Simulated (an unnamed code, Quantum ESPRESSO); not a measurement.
# 1T-SbSeI, 1 layer: simulated STM images, part 4 of 4

Aim: filled- and empty-state images of 1T-SbSeI, 1 layer in the Tersoff-Hamann picture.

Quantum ESPRESSO 7.5; plane-wave DFT, PBE, GBRV ultrasoft pseudopotentials; geometry and cross-check by the unnamed code with PAW datasets.

So far. Step 2 (Geometry from the unnamed code): The relaxation lowers the energy by 152 meV an atom. Step 4 (Electrostatic potential): A straight line through the vacuum has a slope of 3 meV/Å; the tail of the density may enter that fit.

## (9) Image for the window 0 to 2.2 eV

Contents of ildos3.in:

```
&inputpp
  prefix = 'nscf'
  outdir = './out'
  filplot = 'ildos3.dat'
  plot_num = 10
  emin = -1.2257
  emax = 0.9743
/
```

The run is started by

```console
OMP_NUM_THREADS=1 mpirun -n 2 pp.x -in ildos3.in > ildos3.out
```

Numbers from this step:

| Property | Result |
| --- | --- |
| corrugation, 0 to 2.2 eV, current set at 2.5 Å | 0.5756 Å |
| corrugation, 0 to 2.2 eV, current set at 3.5 Å | 0.3652 Å |
| decay constant κ of the states from 0 to 2.2 eV (the density falls as exp(−2κz)) | 1.024 Å⁻¹ |

Window 0 to 2.2 eV. The planar mean of the window's density by height over the top atom:

```tsv
height over the top atom (Å)	planar mean of the window's density (e/Å³)
1.50	0.00533
1.70	0.00369
1.90	0.00254
2.10	0.00173
2.30	0.00118
2.50	8.0e-4
2.70	5.3e-4
2.90	3.6e-4
3.10	2.4e-4
3.30	1.6e-4
3.50	1.0e-4
3.70	6.9e-5
3.90	4.6e-5
4.10	3.0e-5
4.30	2.0e-5
4.50	1.3e-5
4.70	8.8e-6
4.90	5.9e-6
```

Tip height over the top atom over a1 and a2. Window 0 to 2.2 eV about the Fermi level; constant current, set by the mean density at 2.5 Å.

Ten even steps from '0' (2.19 Å) to '9' (2.77 Å), each cell a mean:
```
000012234455666777776665544332110000
001123345566777777777766554332110000
112234556677888888887776554332110000
123445667788899999888776554332111111
234556778889999999888776554332111112
345667788999999999988776554322211223
456678889999999999887766543322222234
566778899999999999887765443322222344
667788999999999988877655433222223445
667788999999999887766554332222233455
677788899999888877665443322222334455
667778888888877766554433222222334455
666777777777766655443322211222334455
566666666666655544332221111222334445
555555555555444433222111111222333444
444444444444333322221111111222233334
333333333333222222222222222222222233
222222222222222222222222222222222222
111111111112222233333333332222211111
000000111122233344444444333322211100
000000111223344455555554443322111000
000001122334455566666655544322110000
```
Columns: a1 from 0 to 0.972; rows upwards: a2 from 0 to 0.972.

## (10) Cross-check with the unnamed code

As a check, the same structure is run in the unnamed code.

Level of this step: plane-wave DFT, PBE, unnamed-code PAW (unnamed code).

Contents of input.yaml:

```yaml
crystal:
  lattice:
    - [4.20075, 0.0, 0.0]
    - [-2.100375, 3.6379562149, 0.0]
    - [0.0, 0.0, 18.999515353]
  atoms:
    - { symbol: I, position: [0.6666666667, 0.3333333333, 0.4049974266] }
    - { symbol: Sb, position: [0.0, 0.0, 0.5151907038] }
    - { symbol: Se, position: [0.3333333333, 0.6666666667, 0.5916543413] }
kpoints:
  mp_grid: { grid: [18, 18, 1] }
hamiltonian:
  xc: pbe
scf:
  occupations: { method: fermi_dirac, width: 0.05 }
  convergence: { dr2_threshold: 1.0e-08 }
output:
  band_densities:
    - { e_range: [-1.0, 0.0] }
    - { e_range: [0.0, 1.0] }
    - { e_range: [-0.3, 0.0] }
    - { e_range: [0.0, 2.2] }
  write_potential: true
  write_density: true
  volumetric_format: npy
```

The run is started by

```console
dft run input.yaml --threads 2 --pin off --max-ram 4096MiB --backend cpu --events-out ev --progress --plain --runs-dir out
```

Numbers of over 12 decimals in the logs are rounded to 6 here.

The program printed:

```text
[...]
Crystal: 3 atoms, lattice volume = 290.353 Å³
Basis set: ecut = 420 eV, 5577 PW (Γ)
Bands: 29, of which v1, the nominal top of the filled ones, is band 24 counted from 1 (23 counted from 0)
Symmetry: 6 space group operations
[...]
k-points: 37 of 324 (time reversal used)
[...]
SCF iter   1: F=—  HF=-19467.390321 eV  |F-HF|=—  |Δ(HF+E_count)|=         —  Δρ=9.54e-4  dr2=6.06e-3  ethr=1.77e-3  ⟨swp⟩=9.8  Hψ=5814  notcnv=0
[...]
SCF iter   9: F=-19467.391544 eV  HF=-19467.391544 eV  |F-HF|=9.93e-10  |Δ(HF+E_count)|=   9.02e-9  Δρ=4.75e-7  dr2=1.89e-9  ethr=2.08e-11  ⟨swp⟩=9.0  Hψ=3673  notcnv=0
SCF 1 converged in 9 iterations: F = -19467.391544 eV  dr2 = 1.89e-9
[...]
NSCF: frozen V_eff on 14 k-points
WARN: The output density's exchange-correlation potential varies sharply where the density is thin. Do not read a vacuum level from v_tot or v_xc, or from such a field of the output density. On a cell that repeats whose density bears no net charge and no dipole along the vacuum's axis use v_es (v_loc + v_h of the components); under efield.dipole_correction with no amplitude use v_es + v_field, which holds any externa [...]
SCF converged after 9 iterations
Free energy (F): -19467.391544 eV
[...]
Internal energy: -19467.391543 eV  (E = F + TS)
E sigma→0 (E₀):  -19467.391543 eV
Entropy (-TS):   -0.000000 eV (-0.000 meV/atom)
Fermi energy:    -0.769757 eV
[...]
--- Band table (eV; the first three rows and the last of 37) ---
  k-point 0: bands = [... 20 lower, -3.0607, -2.2414, -2.2414, -2.0335, -0.2141, 0.6185, 0.6185, 3.6574, ... 1 higher]
  k-point 1: bands = [... 20 lower, -3.1138, -2.3926, -2.2356, -1.8682, -0.0998, 0.6247, 0.6694, 3.7142, ... 1 higher]
  k-point 2: bands = [... 20 lower, -3.1707, -2.7108, -2.2352, -1.6041, 0.0487, 0.7744, 0.8092, 3.8622, ... 1 higher]
  k-point 36: bands = [... 20 lower, -4.8530, -3.0011, -2.9296, -1.8758, 1.5568, 1.6311, 2.0707, 5.5636, ... 1 higher]
--- Band densities, each state counted as filled ---
  window                                       electrons  max residual (eV)  cut levels
  e_range: [-1, 0]                              0.851852             1.6e-5           0
  e_range: [0, 1]                               0.228395             1.9e-4           0
  e_range: [-0.3, 0]                            0.000000                  -           0
  e_range: [0, 2.2]                             2.925926             4.7e-4           0
```

Wall time 18 s (2 threads); peak memory 0.68 GiB.

This step gave:

| Quantity | Value |
| --- | --- |
| free energy | -19467.3915 eV |
| Fermi energy | -0.7698 eV |
| gap by band count | 1.243 eV |
| corrugation, -1 to 0 eV, current set at 2.5 Å | 1.188 Å |
| corrugation, -1 to 0 eV, current set at 3.5 Å | 0.4968 Å |
| decay constant κ of the states from -1 to 0 eV (the density falls as exp(−2κz)) | 1.271 Å⁻¹ |
| apparent barrier height (κ/0.512)², -1 to 0 eV | 6.157 eV |
| corrugation, 0 to 1 eV, current set at 2.5 Å | 0.1495 Å |
| corrugation, 0 to 1 eV, current set at 3.5 Å | 0.03600 Å |
| decay constant κ of the states from 0 to 1 eV (the density falls as exp(−2κz)) | 1.020 Å⁻¹ |
| apparent barrier height (κ/0.512)², 0 to 1 eV | 3.960 eV |
| corrugation, 0 to 2.2 eV, current set at 2.5 Å | 0.5784 Å |
| corrugation, 0 to 2.2 eV, current set at 3.5 Å | 0.3597 Å |
| decay constant κ of the states from 0 to 2.2 eV (the density falls as exp(−2κz)) | 1.058 Å⁻¹ |

Tip height over the top atom over a1 and a2. Window -1 to 0 eV about the Fermi level; constant current, set by the mean density at 2.5 Å.

Values in Å, 12 rows by 16 columns, each cell a mean:
```
1.96 2.10 2.26 2.40 2.51 2.59 2.64 2.66 2.65 2.62 2.56 2.46 2.34 2.19 2.03 1.92
2.14 2.31 2.46 2.57 2.66 2.72 2.75 2.76 2.73 2.68 2.60 2.49 2.35 2.18 2.04 2.01
2.33 2.49 2.61 2.71 2.77 2.81 2.82 2.81 2.77 2.70 2.60 2.47 2.31 2.15 2.07 2.16
2.46 2.60 2.71 2.78 2.83 2.85 2.84 2.81 2.75 2.67 2.55 2.40 2.23 2.10 2.13 2.29
2.55 2.67 2.75 2.81 2.84 2.84 2.82 2.77 2.69 2.58 2.44 2.27 2.11 2.09 2.22 2.40
2.59 2.68 2.75 2.79 2.80 2.79 2.75 2.68 2.58 2.45 2.28 2.09 2.00 2.10 2.28 2.45
2.57 2.65 2.70 2.72 2.71 2.68 2.62 2.53 2.40 2.23 2.03 1.87 1.92 2.12 2.31 2.46
2.51 2.57 2.60 2.61 2.58 2.53 2.45 2.33 2.17 1.97 1.77 1.74 1.90 2.11 2.28 2.41
2.39 2.43 2.44 2.43 2.38 2.31 2.21 2.09 1.95 1.84 1.79 1.83 1.95 2.09 2.21 2.31
2.22 2.24 2.24 2.21 2.17 2.12 2.08 2.06 2.05 2.05 2.05 2.04 2.05 2.08 2.13 2.18
2.02 2.02 2.03 2.06 2.11 2.17 2.23 2.28 2.31 2.32 2.29 2.24 2.18 2.11 2.05 2.03
1.89 1.94 2.04 2.17 2.28 2.38 2.45 2.50 2.51 2.49 2.45 2.38 2.28 2.16 2.03 1.93
```
Columns: a1 from 0 to 0.967; rows upwards: a2 from 0 to 0.967.

Tip height over the top atom over a1 and a2. Window -1 to 0 eV about the Fermi level; constant current, set by the mean density at 3.5 Å.

Values in Å, 12 rows by 16 columns, each cell a mean:
```
3.26 3.32 3.38 3.45 3.51 3.56 3.59 3.61 3.60 3.58 3.54 3.49 3.42 3.35 3.29 3.25
3.33 3.41 3.48 3.55 3.61 3.64 3.66 3.67 3.65 3.62 3.57 3.50 3.43 3.35 3.30 3.29
3.42 3.50 3.57 3.63 3.68 3.70 3.71 3.70 3.67 3.63 3.57 3.49 3.41 3.35 3.32 3.35
3.49 3.57 3.63 3.68 3.71 3.73 3.73 3.71 3.67 3.61 3.54 3.46 3.39 3.34 3.35 3.41
3.54 3.61 3.67 3.70 3.72 3.72 3.71 3.68 3.62 3.56 3.48 3.40 3.35 3.34 3.39 3.46
3.56 3.62 3.66 3.69 3.70 3.69 3.66 3.62 3.56 3.49 3.41 3.34 3.32 3.35 3.41 3.49
3.55 3.60 3.63 3.64 3.64 3.62 3.58 3.53 3.46 3.39 3.32 3.29 3.30 3.35 3.42 3.49
3.52 3.55 3.57 3.57 3.56 3.53 3.49 3.43 3.37 3.31 3.27 3.26 3.29 3.35 3.41 3.47
3.45 3.47 3.47 3.47 3.45 3.42 3.38 3.34 3.31 3.28 3.27 3.28 3.31 3.34 3.38 3.42
3.37 3.38 3.38 3.37 3.36 3.35 3.34 3.33 3.33 3.33 3.33 3.33 3.33 3.34 3.35 3.36
3.29 3.29 3.30 3.31 3.34 3.37 3.39 3.41 3.42 3.42 3.41 3.39 3.37 3.34 3.32 3.30
3.24 3.26 3.30 3.35 3.40 3.45 3.49 3.51 3.52 3.51 3.49 3.45 3.40 3.35 3.30 3.26
```
Columns: a1 from 0 to 0.967; rows upwards: a2 from 0 to 0.967.

## (11) SCF with pw.x, with mixing_beta = 0.7 and electron_maxstep = 80

A sensitivity test on the input.

Level of this step: plane-wave DFT, PBE, GBRV ultrasoft pseudopotentials (Quantum ESPRESSO 7.5).

Contents of scf.w0.in:

```
&control
  prefix = 'scf.w0'
  outdir = './out'
  pseudo_dir = './pseudo'
  calculation = 'scf'
  tprnfor = .true.
/
&system
  ibrav = 0
  nat = 3
  ntyp = 3
  ecutwfc = 40
  ecutrho = 200
  occupations = 'smearing'
  smearing = 'gaussian'
  degauss = 0.01
/
&electrons
  conv_thr = 1e-07
  mixing_beta = 0.7
  electron_maxstep = 80
  mixing_mode = 'local-TF'
/
ATOMIC_SPECIES
  I   126.9045  i_pbe_v1.uspp.F.UPF
  Sb  121.7600  sb_pbe_v1.4.uspp.F.UPF
  Se  78.9710  se_pbe_v1.uspp.F.UPF
CELL_PARAMETERS angstrom
  4.20074999997259 0.00000000000000 0.00000000000000
  -2.10037499998629 3.63795621492374 0.00000000000000
  0.00000000000000 0.00000000000000 18.99951535300000
ATOMIC_POSITIONS crystal
  I   0.666666666667 0.333333333333 0.404997426580
  Sb  0.000000000000 0.000000000000 0.515190703818
  Se  0.333333333333 0.666666666667 0.591654341302
K_POINTS automatic
  6 6 1 0 0 0
```

The run is started by

```console
OMP_NUM_THREADS=1 mpirun -n 2 pw.x -nk 2 -in scf.w0.in > scf.w0.out
```

The program printed:

```text
[banner, memory and clock lines left out]
Program PWSCF v.7.5 starts
[citation notice left out]

[...]
Message from routine setup:
[...]
bravais-lattice index     =            0
     lattice parameter (alat)  =       7.9383  a.u.
     unit-cell volume          =    1959.4015 (a.u.)^3
     number of atoms/cell      =            3
     number of atomic types    =            3
     number of electrons       =        28.00
     number of Kohn-Sham states=           18
     kinetic-energy cutoff     =      40.0000  Ry
     charge density cutoff     =     200.0000  Ry
     scf convergence threshold =      1.0E-07
     mixing beta               =       0.7000
     number of iterations used =            8  local-TF  mixing
     Exchange-correlation= SLA  PW   PBE  PBE
                           (   1   4   3   4   0   0   0)

[...]
PseudoPot. # 1 for I  read from file:
     ./pseudo/i_pbe_v1.uspp.F.UPF
     Pseudo is Ultrasoft + core correction, Zval =  7.0
     Generated by new atomic code, or converted to UPF format
     Using radial grid of  893 points,  6 beta functions with:
                l(1) =   0
                l(2) =   0
                l(3) =   1
                l(4) =   1
                l(5) =   2
                l(6) =   2
     Q(r) pseudized with  8 coefficients,  rinner =    1.500   1.500   1.500
                                                       1.500   1.500

     PseudoPot. # 2 for Sb read from file:
     ./pseudo/sb_pbe_v1.4.uspp.F.UPF
     Pseudo is Ultrasoft + core correction, Zval = 15.0
     Generated by new atomic code, or converted to UPF format
     Using radial grid of  891 points,  6 beta functions with:
                l(1) =   0
                l(2) =   0
                l(3) =   1
                l(4) =   1
                l(5) =   2
                l(6) =   2
     Q(r) pseudized with  8 coefficients,  rinner =    1.350   1.350   1.350
                                                       1.350   1.350

     PseudoPot. # 3 for Se read from file:
     ./pseudo/se_pbe_v1.uspp.F.UPF
     Pseudo is Ultrasoft + core correction, Zval =  6.0
     Generated by new atomic code, or converted to UPF format
     Using radial grid of  877 points,  6 beta functions with:
                l(1) =   0
                l(2) =   0
                l(3) =   1
                l(4) =   1
                l(5) =   2
                l(6) =   2
     Q(r) pseudized with  8 coefficients,  rinner =    1.300   1.300   1.300
                                                       1.300   1.300

     atomic species   valence    mass     pseudopotential
     I                 7.00   126.90450     I ( 1.00)
     Sb               15.00   121.76000     Sb( 1.00)
     Se                6.00    78.97100     Se( 1.00)

      6 Sym. Ops. (no inversion) found

[...]
number of k points=     7  Gaussian smearing, width (Ry)=  0.0100
[...]
Dense  grid:    93479 G-vectors     FFT dimensions: (  36,  36, 162)

     Smooth grid:    66745 G-vectors     FFT dimensions: (  32,  32, 150)

     Check: negative core charge=   -0.000002

     Initial potential from superposition of free atoms

     starting charge      26.9998, renormalised to      28.0000

     negative rho (up, down):  3.236E-04 0.000E+00
     Starting wfcs are   17 randomized atomic wfcs +    1 random wfcs

     Self-consistent Calculation

     iteration #  1     ecut=    40.00 Ry     beta= 0.70
     Davidson diagonalization with overlap
     ethr =  1.00E-02,  avg # of iterations =  5.9

     negative rho (up, down):  1.305E-03 0.000E+00

     total energy              =    -294.29365518 Ry
     estimated scf accuracy    <       0.60167008 Ry

     iteration #  2     ecut=    40.00 Ry     beta= 0.70
[...]
negative rho (up, down):  6.626E-03 0.000E+00

[...]
total energy              =    -294.24687180 Ry
     estimated scf accuracy    <       0.15524629 Ry

     iteration #  3     ecut=    40.00 Ry     beta= 0.70
[...]
negative rho (up, down):  5.879E-03 0.000E+00

[...]
total energy              =    -294.27035904 Ry
     estimated scf accuracy    <       0.00760617 Ry

     iteration #  4     ecut=    40.00 Ry     beta= 0.70
[...]
negative rho (up, down):  4.824E-03 0.000E+00

[...]
total energy              =    -294.27059513 Ry
     estimated scf accuracy    <       0.00246541 Ry

     iteration #  5     ecut=    40.00 Ry     beta= 0.70
[...]
negative rho (up, down):  1.367E-03 0.000E+00

[...]
total energy              =    -294.27069860 Ry
     estimated scf accuracy    <       0.00035654 Ry

     iteration #  6     ecut=    40.00 Ry     beta= 0.70
[...]
negative rho (up, down):  2.220E-04 0.000E+00

[...]
total energy              =    -294.27074321 Ry
     estimated scf accuracy    <       0.00003582 Ry

     iteration #  7     ecut=    40.00 Ry     beta= 0.70
[...]
negative rho (up, down):  1.456E-04 0.000E+00

[...]
total energy              =    -294.27075472 Ry
     estimated scf accuracy    <       0.00000573 Ry

     iteration #  8     ecut=    40.00 Ry     beta= 0.70
[...]
negative rho (up, down):  2.165E-04 0.000E+00

[...]
total energy              =    -294.27075499 Ry
     estimated scf accuracy    <       0.00000199 Ry

     iteration #  9     ecut=    40.00 Ry     beta= 0.70
[...]
negative rho (up, down):  2.779E-04 0.000E+00

[...]
total energy              =    -294.27075512 Ry
     estimated scf accuracy    <       0.00000041 Ry

     iteration # 10     ecut=    40.00 Ry     beta= 0.70
[...]
negative rho (up, down):  3.136E-04 0.000E+00

[...]
End of self-consistent calculation

          k = 0.0000 0.0000 0.0000 (  8275 PWs)   bands (ev):

   -31.0175 -31.0148 -31.0148 -31.0108 -31.0108 -15.0937 -14.0220  -9.4645
    -3.8626  -3.5335  -3.5335  -2.7053  -2.7053  -2.5064  -0.6891   0.1445
     0.1445   3.0420

          k = 0.0000 0.1925 0.0000 (  8326 PWs)   bands (ev):

   -31.0169 -31.0147 -31.0137 -31.0117 -31.0106 -14.8987 -13.9283  -9.6672
    -4.8151  -3.9636  -3.8232  -3.3753  -2.7245  -1.9723  -0.3366   0.5302
     0.6426   3.4118

[...]
the Fermi energy is    -1.3473 ev

!    total energy              =    -294.27075511 Ry
     estimated scf accuracy    <       0.00000009 Ry
     smearing contrib. (-TS)   =      -0.00000000 Ry
     internal energy E=F+TS    =    -294.27075511 Ry

     The total energy is F=E-TS. E is the sum of the following terms:
     one-electron contribution =    -711.54926065 Ry
     hartree contribution      =     360.92695644 Ry
     xc contribution           =    -122.02941863 Ry
     ewald contribution        =     178.38096773 Ry

     convergence has been achieved in  10 iterations

     negative rho (up, down):  3.136E-04 0.000E+00

     Forces acting on atoms (cartesian axes, Ry/au):

     atom    1 type  1   force =     0.00000000   -0.00000000   -0.00058153
     atom    2 type  2   force =     0.00000000    0.00000000   -0.00019736
     atom    3 type  3   force =     0.00000000    0.00000000    0.00077889

     Total force =     0.000992     Total SCF correction =     0.000476
     SCF correction compared to forces is large: reduce conv_thr to get better values

[...]
```

Beside the run it was changed from:

```tsv
quantity	this run	unchanged run	difference
free energy (eV)	-4003.758	-4003.758	2.7e-7
SCF iterations	10	12
```

The free energy moves by +9.1e-05 meV an atom.

## (12) Outcome

```
corrugation, -1 to 0 eV, current set at 2.5 Å  : 1.21 Å
corrugation, -1 to 0 eV, current set at 3.5 Å  : 0.60 Å
corrugation, 0 to 1 eV, current set at 2.5 Å   : 0.16 Å
corrugation, 0 to 1 eV, current set at 3.5 Å   : 0.05 Å
corrugation, 0 to 2.2 eV, current set at 2.5 Å : 0.58 Å
corrugation, 0 to 2.2 eV, current set at 3.5 Å : 0.37 Å
```

**Reading.** The largest range of heights, 1.21 Å, belongs to the window -1 to 0 eV. For filled states (-1 to 0 eV) the brightest point lies 0.0 Å, in the plane, from a top Se atom, and the map's contrast (largest over least) is 8.9. For empty states (0 to 1 eV) the brightest point lies 0.0 Å, in the plane, from a lower Sb atom (1.5 Å under the top plane), and the map's contrast (largest over least) is 1.3. Corrugations from the two codes differ by at most 0.10 Å. The images are Tersoff-Hamann maps for an s-wave tip at heights below those of a real microscope, with no tip-induced band bending. Spin-orbit coupling is left out; depending on the atoms that carry the levels of interest, it can split and shift them by tens to hundreds of meV.

[Logs are printed without paths, hosts, clocks, repeated set-up lines and the standing remarks that a program may print on its own settings, such as how far it seeks lower states.]

[Hosts, paths, dates, database ids (printed as entryN), source tags and the programs' standing remarks are cut or masked in the printed files.]

[Maps of the electrostatic potential energy from the unnamed code leave out the sawtooth potential of an applied field or a dipole correction, so their vacuum need not be flat; planar profiles and work functions include it.]
